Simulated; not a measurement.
Some values are withheld and marked by numbers in brackets.

```json
{"subject": "3-layer honeycomb GeSe (AB) in a perpendicular field", "lattice_ang": [[3.6632, -0.0, 0.0], [-1.8316, 3.1725, 0.0], [0.0, 0.0, 28.8525]], "atoms": [["Se", 0.6667, 0.3333, 0.3119], ["Ge", 0.3333, 0.6667, 0.3616], ["Se", 1.0, 1.0, 0.4598], ["Ge", 0.6667, 0.3333, 0.5098], ["Se", 0.6667, 0.3333, 0.6379], ["Ge", 0.3333, 0.6667, 0.6881]], "method": "plane-wave DFT, PBE-D3(BJ), built-in PAW (set soft_1); PAW set soft_1 (and 3 further levels or steps)", "program": "unnamed code", "settings_of_one_run": "cutoff 420 eV, 18×18×1 k-mesh, smearing width 0.02585 eV, 3 layers, stack 3-layer honeycomb GeSe (AB), PAW set soft 1", "cost": "9 runs, 8.6 min in all on 4 threads of Arm Neoverse V1, shared host (the runs of this entry)", "notes": "The program’s warnings: xc potential rough in thin density. Semilocal functionals give gaps that are too small, and excitons are not included. Spin-orbit coupling is left out.", "results": {"gap_without_field": "0.412 eV", "ionisation_energy_upper_face": "3.82 eV", "electron_affinity_upper_face": "3.41 eV", "step_between_the_vacuum_levels": "[1]", "equivalent_conductor_thickness_atoms_held": "12.3 Å"}}
```

Fill in the bracketed values.

[1] step between the vacuum levels (honeycomb GeSe 3 layers, AB): -1.45 eV. The two faces differ: the vacuum level above lies 1.45 eV lower than the one below.

[Logs are printed without paths, hosts, clocks, repeated set-up lines and the standing remarks that a program may print on its own settings, such as how far it seeks lower states.]

[Hosts, paths, dates, database ids (printed as entryN), source tags and the programs' standing remarks are cut or masked in the printed files.]

[Maps of the electrostatic potential energy from the program leave out the sawtooth potential of an applied field or a dipole correction, so their vacuum need not be flat; planar profiles and work functions include it.]
